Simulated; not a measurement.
**The 1T-BiTeI bilayer (AA) under a gate**

The cell holds 6 atoms: 2 I, 2 Bi and 2 Te. Its edges and angles: a = 4.343 Å, b = 4.343 Å, c = 50.492 Å, α = 90.0°, β = 90.0°, γ = 120.0°. Regions: layer 1: 1T-BiTeI, 3 atoms (1 I, 1 Bi and 1 Te); layer 2: 1T-BiTeI, 3 atoms (1 I, 1 Bi and 1 Te). Vacuum lies along c.

| Quantity | Value |
| --- | --- |
| method | plane-wave DFT, PBE-D3(BJ), built-in PAW (and 2 further levels or steps) |
| program | unnamed code |
| settings of one run | cutoff 420 eV, 36×36×1 k-mesh, Fermi-Dirac occupations, smearing width 0.02585 eV, 2 layers, stack 1T-BiTeI bilayer (AA), gates one, above, added electrons 0, PAW set soft 2, distance from the layer to a gate 6 Å |
| cost | 12 runs, 67 min in all on 4 threads of Arm Neoverse V2, shared host (the runs of this entry) |
| notes | The program’s warnings: xc potential rough in thin density. Spin-orbit coupling is left out, which matters for the bands of elements this heavy. |
| gap with uncharged gates | 1.23 eV |
| gate voltage at 6×10¹³ holes per cm² | -6.24 V |
| gate voltage at 6×10¹³ electrons per cm² | +5.86 V |
| total capacitance near 4×10¹³ holes per cm² | 1.73 µF/cm² |

Putting 6×10¹³ holes per cm² on the layer takes -6.24 V on the gate; how far the Fermi level moves against the bands is taken for single layers without spin and with an even electron count alone. Between the first holes and the first electrons the voltage runs over 2.11 V: the drop across the plates for that charge, plus the way of the Fermi level through the region of the 1.23 eV gap. The zero of the voltage lies where the smearing puts the uncharged Fermi level.

[Hosts, paths, dates, database ids (printed as entryN), source tags and the programs' standing remarks are cut or masked in the printed files.]

[Maps of the electrostatic potential energy from the program leave out the sawtooth potential of an applied field or a dipole correction, so their vacuum need not be flat; planar profiles and work functions include it.]
